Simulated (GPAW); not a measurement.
# Calculated records

**C/Pd(100): simulated STM images**

The cell holds 5 atoms: 4 Pd and 1 C. Cell: a = 2.751 Å, b = 2.751 Å, c = 24.751 Å, α = 90.0°, β = 90.0°, γ = 90.0°. Vacuum lies along c.

- method: GPAW, PAW setups; slab in vacuum (and 1 further level or step)
- program: GPAW 26.7.0
- settings of one run: mode pw, cutoff 500 eV, PBE, k mesh (11, 11), fermi-dirac smearing, smearing width 0.1 eV, nbands 160, dipole on, probe 6.8 Å, height 4 Å, STM (-1, 1) V
- cost: 3 runs, 26 min in all on 1 thread of Intel Xeon Platinum 8375C at 2.90GHz (Ice Lake), shared host (the runs of this entry)
- notes: The images are of Tersoff-Hamann type: an s-wave tip, no tip-sample forces, heights closer than in a microscope. The in-plane lattice was kept as typed, which isn’t the functional’s own and leaves some strain; spin-orbit coupling and temperature are left out.
- work function, upper and lower face: 5.533 and 5.109 eV
- dipole along the normal: -0.0177 e Å
- corrugation at -1 V: 0.113 Å
- corrugation at 1 V: 0.308 Å

The corrugation at constant current is largest at 1 V, where the tip height varies by 0.31 Å over the cell. Negative sample bias images filled states, positive bias empty ones. The two faces differ by 0.42 eV, the step that the slab's dipole makes (e p/(ε0 A) gives 0.42 eV), so the dipole layer is needed.

[Hosts, paths, dates, database ids (printed as entryN), source tags and the programs' standing remarks are cut or masked in the printed files.]
